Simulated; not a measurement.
**Zr2CO2 MXene, 4 layers (80 atoms) in motion**

The cell holds 80 atoms: 16 C, 32 Zr and 32 O. Its edges and angles: a = 6.752 Å, b = 6.752 Å, c = 40.780 Å, α = 90.0°, β = 90.0°, γ = 120.0°. It derives from Zr2CO2 (Zr2CO2 MXene). 4 layers of Zr2CO2 MXene (a = 3.31 A), 2 x 2 cells, biaxial strain +2 %, every second layer slid by 0.333 of a1 + 2 a2; facing atoms 2.84, 2.72, 2.82 A apart; 14 A of vacuum. Regions: layer 1, 20 atoms (4 C, 8 Zr and 8 O); layer 2, 20 atoms (4 C, 8 Zr and 8 O); layer 3, 20 atoms (4 C, 8 Zr and 8 O); layer 4, 20 atoms (4 C, 8 Zr and 8 O). Vacuum lies along c.

| Quantity | Value |
| --- | --- |
| method | Kohn-Sham DFT, PBE+D3(BJ), PAW (set soft_2), plane waves |
| program | unnamed code |
| settings of one run | cutoff 420 eV, 2×2×1 k-mesh, fixed occupations |
| cost | 2 runs, 13 min in all on 8 threads of AMD EPYC 7R43, shared host (the runs of this entry) |
| notes | The program’s warnings: xc potential rough in thin density. The run spans 0.05 ps, too short for its means to be equilibrium values. |
| mean temperature, second half | 240.5 K |
| temperature swing, second half | 21.93 K |
| slope of the conserved energy against time, by least squares | 0.1332 meV/atom/ps |
| free energy per atom | -1952.1064 eV/atom |
| r.m.s. force component | 0.46 eV/Å |
| spacing of highest filled and lowest empty level | 0.7455 eV |
| wall time of the 2 DFT runs | 13 min |

Over the second half of 46 fs the temperature averages 241 K, rising from about 216 to 272 K (means over the first and last quarter of that half). The conserved energy stays within 0.028 meV/atom, peak to peak. The mean temperature of 241 K lies well off the 400 K of the input, so the thermostat hasn't yet brought the run to equilibrium.

[Hosts, paths, dates, database ids (printed as entryN), source tags and the programs' standing remarks are cut or masked in the printed files.]
